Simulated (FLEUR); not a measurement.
# free Fe(110) film, 2 layers: from one collinear state to anisotropy

One state of free Fe(110) film, 2 layers is converged without symmetry. Force theorems then give its anisotropy.

Program: FLEUR MaX-R8.1. Level of theory: PBE; all-electron FLAPW film, Dirac cores, scalar-relativistic bands. Results are calculated unless marked as measured.

## (1) Starting point

The cell holds 2 atoms: 2 Fe. Cell: a = 2.482 Å, b = 2.482 Å, c = 16.027 Å, α = 90.0°, β = 90.0°, γ = 109.5°. Layers at typed spacings, unrelaxed. Vacuum lies along c.

## (2) Reference state

The force theorems are single passes in this state's potential, so it has to be converged first.

No symmetry is used, so that later steps may turn the spins freely; k and −k are joined. FLEUR takes the sheet as a true film: the images along c are dropped, heights are typed in bohr, and the vacuum on both sides is semi-infinite. inpgen writes inp.xml from crystal.txt; cutoffs, mixing, functional, smearing and local orbitals are then set in the file. The k list scf (kpts.xml, not shown) is a Γ-centred 14×14×1 mesh; where the ranks do not divide the number of points, some are split in two of half the weight.

Input file inp.xml:

```
<?xml version="1.0" encoding="UTF-8" standalone="no"?>
<fleurInput fleurInputVersion="0.39">
   <comment>
      Fe
   </comment>
   <calculationSetup>
      <cutoffs Kmax="3.68" Gmax="11.0" GmaxXC="11.0" numbands="0"/>
      <scfLoop itmax="150" minDistance="0.00002" maxIterBroyd="15" imix="Anderson" alpha="0.03" precondParam="0.0" spinf="2.0" sdNocoIR="T"/>
      <coreElectrons ctail="F" frcor="F" kcrel="0" coretail_lmax="0"/>
      <xcFunctional name="pbe" relativisticCorrections="F"/>
      <magnetism jspins="2" l_noco="F" l_ss="F">
         <qss>0.0 0.0 0.0</qss>
         <mtNocoParams l_mperp="F" l_mtNocoPot="F" l_relaxSQA="F" mag_mixing_scheme="0" mix_RelaxWeightOffD="1.0" l_constrained="F" mix_constr="1.0"/>
         <sourceFreeMag l_sourceFree="F" l_scaleMag="F" mag_scale="1.0"/>
      </magnetism>
      <soc l_soc="F" theta="0.0" phi="0.0" spav="F"/>
      <expertModes spex="0" secvar="F"/>
      <geometryOptimization l_f="F" forcealpha="1.0" forcemix="BFGS" epsdisp="0.00001" epsforce="0.00001"/>
      <ldaU l_linMix="F" mixParam="0.05" spinf="1.0"/>
   </calculationSetup>
   <cell>
      <bzIntegration valenceElectrons="32.0" mode="hist" fermiSmearingEnergy="0.00183747">
         <kPointListSelection listName="scf"/>
         <xi:include xmlns:xi="http://www.w3.org/2001/XInclude" href="kpts.xml"> </xi:include>
      </bzIntegration>
      <xi:include xmlns:xi="http://www.w3.org/2001/XInclude" href="sym.xml"> </xi:include>
      <filmLattice scale="1.0" dVac="9.09" dTilda="11.59">
         <bravaisMatrixFilm>
            <row-1>    2.7079775365518000    -3.8296584928783730</row-1>
            <row-2>    2.7079775365518000     3.8296584928783730</row-2>
         </bravaisMatrixFilm>
         <vacuumEnergyParameters vacuum="1" spinUp="-.25" spinDown="-.25"/>
         <vacuumEnergyParameters vacuum="2" spinUp="-.25" spinDown="-.25"/>
      </filmLattice>
   </cell>
   <atomSpecies>
      <species name="Iron (Fe) 2.800" element="Fe" atomicNumber="26">
         <mtSphere radius="2.23" gridPoints="737" logIncrement="0.016"/>
         <atomicCutoffs lmax="8" lnonsphr="6"/>
         <electronConfig flipSpins="F">
            <coreConfig>(1s1/2) (2s1/2) (2p1/2) (2p3/2)</coreConfig>
            <valenceConfig>(3s1/2) (3p1/2) (3p3/2) (4s1/2) (3d3/2) (3d5/2)</valenceConfig>
            <stateOccupation state="(3d3/2)" spinUp="1.4" spinDown="1.0"/>
            <stateOccupation state="(3d5/2)" spinUp="3.0" spinDown="0.6"/>
         </electronConfig>
         <energyParameters s="4" p="4" d="3" f="4"/>
         <lo type="SCLO" l="0" n="3" eDeriv="0"/>
         <lo type="SCLO" l="1" n="3" eDeriv="0"/>
      </species>
   </atomSpecies>
   <atomGroups>
      <atomGroup species="Iron (Fe) 2.800">
         <filmPos label="                   1">.0000000000 .0000000000 -1.9148553466</filmPos>
         <force calculate="T" relaxXYZ="TTT"/>
         <nocoParams  alpha="0.0" beta="0.0"/>
      </atomGroup>
      <atomGroup species="Iron (Fe) 2.800">
         <filmPos label="                   2">1.000/2.000 1.000/2.000 1.9148553466</filmPos>
         <force calculate="T" relaxXYZ="TTT"/>
         <nocoParams  alpha="0.0" beta="0.0"/>
      </atomGroup>
   </atomGroups>
   <output dos="F" band="F" slice="F">
      <bandDOS minEnergy="-.5*Htr" maxEnergy="0.5*Htr" sigma="0.015" storeEVData="T"/>
      <plotting iplot="0" polar="F">
         <plot TwoD="T" vec1="  1.0  0.0  0.0" vec2="  0.0  1.0  0.0" vec3="  0.0  0.0  1.0" zero="  0.0  0.0 -0.5" file="plot"/>
      </plotting>
      <moessbauerParams electricFieldGradient="F" isomerShift="F" coreHyperfine="F" valenceHyperfine="F"/>
   </output>
</fleurInput>
```

Input file crystal.txt:

```
Fe
&input film=T cartesian=F /
1.43300000000  -2.02656800000  0.00000000000
1.43300000000  2.02656800000  0.00000000000
0.00000000000  0.00000000000  1.00000000000
1.8897261246
1.0 1.0 1.0

2
26 0.00000000000  0.00000000000  -1.91485534661 : 2.800
26 0.50000000000  0.50000000000  1.91485534661 : 2.800

&kpt div1=14 div2=14 div3=1 gamma=T /
```

Run with:

```bash
> OMP_NUM_THREADS=1 inpgen -f crystal.txt -nosym -noco > inpgen.log  # inp.xml is then edited as shown
> OMP_NUM_THREADS=1 mpirun -n 4 fleur_MPI > fleur.log
```

The program printed:

```text
Welcome to FLEUR        (www.flapw.de)
      MaX-Release 8.1          (www.max-centre.eu)

 ========== k-point set info ==========
 Selected k-point list: scf
 k-point list type: mesh
 0 x 0 x 0
 Number of k points: 100

 ------------Calculation Setup---------------------------
 Number of MPI-tasks      :            4
 Number of PE/node        :            4
 Number of OMP-threads    :            1
 k-points in parallel     :            4
 pe's per k-point         :            1
 No of k-point loops      :           25
 Eigenvalue solver        :       lapack
 Number of basis functions:          224
 Approximate size of matrices (H+S) per k-point:         0.001 GB
 --------------------------------------------------------
 Iteration:     1   Distance:      13.80075380 me/bohr^3
 Iteration:     2   Distance:      12.61873100 me/bohr^3
 Iteration:     3   Distance:       7.91169916 me/bohr^3
 Iteration:     4   Distance:       6.92343059 me/bohr^3
 Iteration:     5   Distance:       4.69254410 me/bohr^3
 Iteration:     6   Distance:       4.79331205 me/bohr^3
 Iteration:     7   Distance:       1.78563955 me/bohr^3
 Iteration:     8   Distance:       0.94855327 me/bohr^3
 Iteration:     9   Distance:       0.77467821 me/bohr^3
 Iteration:    10   Distance:       0.27624962 me/bohr^3
 Iteration:    11   Distance:       0.28803001 me/bohr^3
 Iteration:    12   Distance:       0.06830008 me/bohr^3
 Iteration:    13   Distance:       0.06986247 me/bohr^3
 Iteration:    14   Distance:       0.02646215 me/bohr^3
 Iteration:    15   Distance:       0.02162636 me/bohr^3
 Iteration:    16   Distance:       0.02118792 me/bohr^3
 Iteration:    17   Distance:       0.01777005 me/bohr^3
 Iteration:    18   Distance:       0.00526694 me/bohr^3
 Iteration:    19   Distance:       0.00286857 me/bohr^3
 Iteration:    20   Distance:       0.00172524 me/bohr^3
 Iteration:    21   Distance:       0.00141734 me/bohr^3
 Iteration:    22   Distance:       0.00039833 me/bohr^3
 Iteration:    23   Distance:       0.00013425 me/bohr^3
 Iteration:    24   Distance:       0.00011484 me/bohr^3
 Iteration:    25   Distance:       0.00001718 me/bohr^3

 ********************************************************************
 Run finished successfully
 Stop message:
   all done
 ********************************************************************

--- out.xml (last complete iteration) ---
<iteration numberForCurrentRun="   25" overallNumber="   25">
         [... left out ...]
         <bandgap value="0.0120032310" units="eV"/>
         <sumValenceSingleParticleEnergies value="-42.7502272782" units="Htr"/>
         <FermiEnergy value="-0.1738781365" units="Htr"/>
         <valenceDensity>
            <mtCharges spin="1">
               <mtCharge atomType="1" total="8.6450437" s="1.1720751" p="3.1087055" d="4.3533867" f="0.0082847"/>
               <mtCharge atomType="2" total="8.6450437" s="1.1720751" p="3.1087055" d="4.3533868" f="0.0082847"/>
            </mtCharges>
            <mtCharges spin="2">
               <mtCharge atomType="1" total="5.9569090" s="1.1727254" p="3.1209240" d="1.6558734" f="0.0059687"/>
               <mtCharge atomType="2" total="5.9569090" s="1.1727254" p="3.1209240" d="1.6558734" f="0.0059687"/>
            </mtCharges>
            <spinDependentCharge spin="1" total="18.6952116" interstitial="1.2770510" mtSpheres="17.2900874" vacuum1="0.0640365" vacuum2="0.0640366"/>
            <spinDependentCharge spin="2" total="13.3047887" interstitial="1.2782127" mtSpheres="11.9138180" vacuum1="0.0563790" vacuum2="0.0563790"/>
            <totalCharge value="32.0000002176"/>
         </valenceDensity>
         [... left out ...]
         <allElectronCharges>
            <spinDependentCharge spin="1" total="28.6952116" interstitial="1.2770510" mtSpheres="27.2900874" vacuum1="0.0640365" vacuum2="0.0640366"/>
            <spinDependentCharge spin="2" total="23.3047887" interstitial="1.2782127" mtSpheres="21.9138180" vacuum1="0.0563790" vacuum2="0.0563790"/>
            <totalCharge value="52.0000002183"/>
         </allElectronCharges>
         <magneticMomentsInMTSpheres units="muBohr">
            <globalMagMoment atomType="1" vec="0.00000   0.00000   2.68813"/>
            <localMagMoment atomType="1" vec="0.00000   0.00000   2.68813"/>
            <globalMagMoment atomType="2" vec="0.00000   0.00000   2.68813"/>
            <localMagMoment atomType="2" vec="0.00000   0.00000   2.68813"/>
         </magneticMomentsInMTSpheres>
         <moessbauerParams unitsHFF="kG" unitsIS="e/bohr^3" unitsEFG="Htr/bohr^2">
         </moessbauerParams>
         <totalEnergy value="    -2545.5404514902" units="Htr">
            <sumOfEigenvalues value="    -1497.8620052270">
               <coreElectrons value="-1455.1117779487"/>
               <valenceElectrons value="-42.7502272782"/>
            </sumOfEigenvalues>
            <densityCoulombPotentialIntegral value="-3933.0278083496"/>
            <densityEffectivePotentialIntegral value="-4078.2013460695"/>
            <chargeDenXCDenIntegral value="-111.8461679176"/>
            <FockExchangeEnergyValence value="0.0000000000"/>
            <FockExchangeEnergyCore value="0.0000000000"/>
            <atomTypeDependentContributions atomType="1">
               <electronNucleiInteractionDifferentMTs value="1518.4209708550"/>
               <MadelungTerm value="-5.3388893145"/>
            </atomTypeDependentContributions>
            <atomTypeDependentContributions atomType="2">
               <electronNucleiInteractionDifferentMTs value="1518.4209706744"/>
               <MadelungTerm value="-5.3388893964"/>
            </atomTypeDependentContributions>
            <tkbTimesEntropy value="0.0006604035"/>
            <freeEnergy value="-2545.5411118937"/>
            <extrapolationTo0K value="-2545.5407816919"/>
         </totalEnergy>
         <densityConvergence units="me/bohr^3">
            <chargeDensity spin="1" distance="0.0000083104"/>
            <chargeDensity spin="2" distance="0.0000115238"/>
            <overallChargeDensity distance="0.0000171785"/>
            <spinDensity distance="0.0000104221"/>
         </densityConvergence>
      </iteration>
```

The job ended after 67 s (4 MPI ranks of Arm Neoverse V1, shared host; peak memory 0.61 GiB; 4.5 min of CPU time).

Numbers from this step:

```yaml
free_energy: -69267.7024 eV
program_s_band_gap_on_this_mesh_in_a_metal_only_a_level_spacing: 0.01200 eV
magnetization: 5.390 μB
final_state: ferromagnetic
largest_moment: 2.688 μB
```

After 25 cycles the largest moment stands at 2.69 μB.

## (3) Anisotropy by the force theorem, rung 1

Anisotropy is a small difference, so it is taken from sums over occupied states at a frozen potential, where most errors cancel.

One pass with spin–orbit coupling for each direction, from the saved density. Inversion lets half of the mesh serve, which the program's warning doesn't know. The k list mae (kpts.xml, not shown) is a Γ-centred 21×21×1 mesh.

Edit inp.xml of step 2 so:

```diff
@@ -6,4 +6,4 @@
    <calculationSetup>
-      <cutoffs Kmax="3.68" Gmax="11.0" GmaxXC="11.0" numbands="0"/>
-      <scfLoop itmax="150" minDistance="0.00002" maxIterBroyd="15" imix="Anderson" alpha="0.03" precondParam="0.0" spinf="2.0" sdNocoIR="T"/>
+      <cutoffs Kmax="3.68" Gmax="11.0" GmaxXC="11.0" numbands="64"/>
+      <scfLoop itmax="1" minDistance="0.00002" maxIterBroyd="15" imix="Anderson" alpha="0.03" precondParam="0.0" spinf="2.0" sdNocoIR="T"/>
       <coreElectrons ctail="F" frcor="F" kcrel="0" coretail_lmax="0"/>
@@ -15,3 +15,3 @@
       </magnetism>
-      <soc l_soc="F" theta="0.0" phi="0.0" spav="F"/>
+      <soc l_soc="T" theta="0.0" phi="0.0" spav="F"/>
       <expertModes spex="0" secvar="F"/>
@@ -22,3 +22,3 @@
       <bzIntegration valenceElectrons="32.0" mode="hist" fermiSmearingEnergy="0.00183747">
-         <kPointListSelection listName="scf"/>
+         <kPointListSelection listName="mae"/>
          <xi:include xmlns:xi="http://www.w3.org/2001/XInclude" href="kpts.xml"> </xi:include>
@@ -69,2 +69,5 @@
    </output>
+   <forceTheorem>
+      <MAE theta="0.0 1.5707963 1.5707963" phi="0.0 0.0 1.5707963"/>
+   </forceTheorem>
 </fleurInput>
```

Run with:

```bash
> OMP_NUM_THREADS=1 mpirun -n 4 fleur_MPI -warn_only > fleur.log
```

The program printed:

```text
[banner, memory and clock lines left out]
Welcome to FLEUR        (www.flapw.de)
      MaX-Release 8.1          (www.max-centre.eu)
************FLEUR-Warning*****************
Error message: k-point set is not compatible to missing time-reversal symmetry in calculation.
Error occurred in subroutine: gen_bz
Error from PE:0/4
*****************************************

 ========== k-point set info ==========
 Selected k-point list: mae
 k-point list type: mesh
 0 x 0 x 0
 Number of k points: 224

 [... set-up left out ...]
 ********************************************************************
 Run finished successfully
 Stop message:
   Forcetheorem MAE
 ********************************************************************

--- out.xml (force theorem) ---
<Forcetheorem_MAE Angles="3" units="Htr">
            <Angle theta="0.0000000" phi="0.0000000" ev-sum="-42.751142080"/>
            <Angle theta="1.5707963" phi="0.0000000" ev-sum="-42.751126982"/>
            <Angle theta="1.5707963" phi="1.5707963" ev-sum="-42.751133803"/>
         </Forcetheorem_MAE>
```

The job ended after 17 s (4 MPI ranks; peak memory 0.5 GiB).

Anisotropy energies, by row:

| axis | x | y | z | band energy less the first axis' (meV a cell) |
| --- | --- | --- | --- | --- |
| z | 0 | 0 | 1 | 0 |
| x | 1 | 0 | 0 | 0.4108 |
| y | 0 | 1 | 0 | 0.2252 |

Shape anisotropy is not in these numbers.

## (4) Anisotropy by the force theorem, rung 2

A second rung shows how far the first can be trusted.

The k list mae (kpts.xml, not shown) is a Γ-centred 32×32×1 mesh.

inp.xml is that of step 3.

The program printed:

```text
[banner, memory and clock lines left out]
Welcome to FLEUR        (www.flapw.de)
      MaX-Release 8.1          (www.max-centre.eu)
************FLEUR-Warning*****************
Error message: k-point set is not compatible to missing time-reversal symmetry in calculation.
Error occurred in subroutine: gen_bz
Error from PE:0/4
*****************************************

 ========== k-point set info ==========
 Selected k-point list: mae
 k-point list type: mesh
 0 x 0 x 0
 Number of k points: 516

 [... set-up left out ...]
 ********************************************************************
 Run finished successfully
 Stop message:
   Forcetheorem MAE
 ********************************************************************

--- out.xml (force theorem) ---
<Forcetheorem_MAE Angles="3" units="Htr">
            <Angle theta="0.0000000" phi="0.0000000" ev-sum="-42.751109534"/>
            <Angle theta="1.5707963" phi="0.0000000" ev-sum="-42.751094124"/>
            <Angle theta="1.5707963" phi="1.5707963" ev-sum="-42.751101230"/>
         </Forcetheorem_MAE>
```

Wall time 37 s (4 MPI ranks); peak memory 0.8 GiB.

Anisotropy energies, by row:

| axis | x | y | z | band energy less the first axis' (meV a cell) |
| --- | --- | --- | --- | --- |
| z | 0 | 0 | 1 | 0 |
| x | 1 | 0 | 0 | 0.4193 |
| y | 0 | 1 | 0 | 0.226 |

(Continued in part 2 of 2.)

[Logs and program files are shortened in this print: banners, set-up blocks, solver, clock and traceback lines can be left out without a mark of their own.]

[Logs are printed without paths, hosts, clocks, repeated set-up lines and the standing remarks that a program may print on its own settings, such as how far it seeks lower states.]

[Hosts, paths, dates, database ids (printed as entryN), source tags and the programs' standing remarks are cut or masked in the printed files.]

[Where a cell is said to come from a database of computed structures, the database is the Materials Project.]
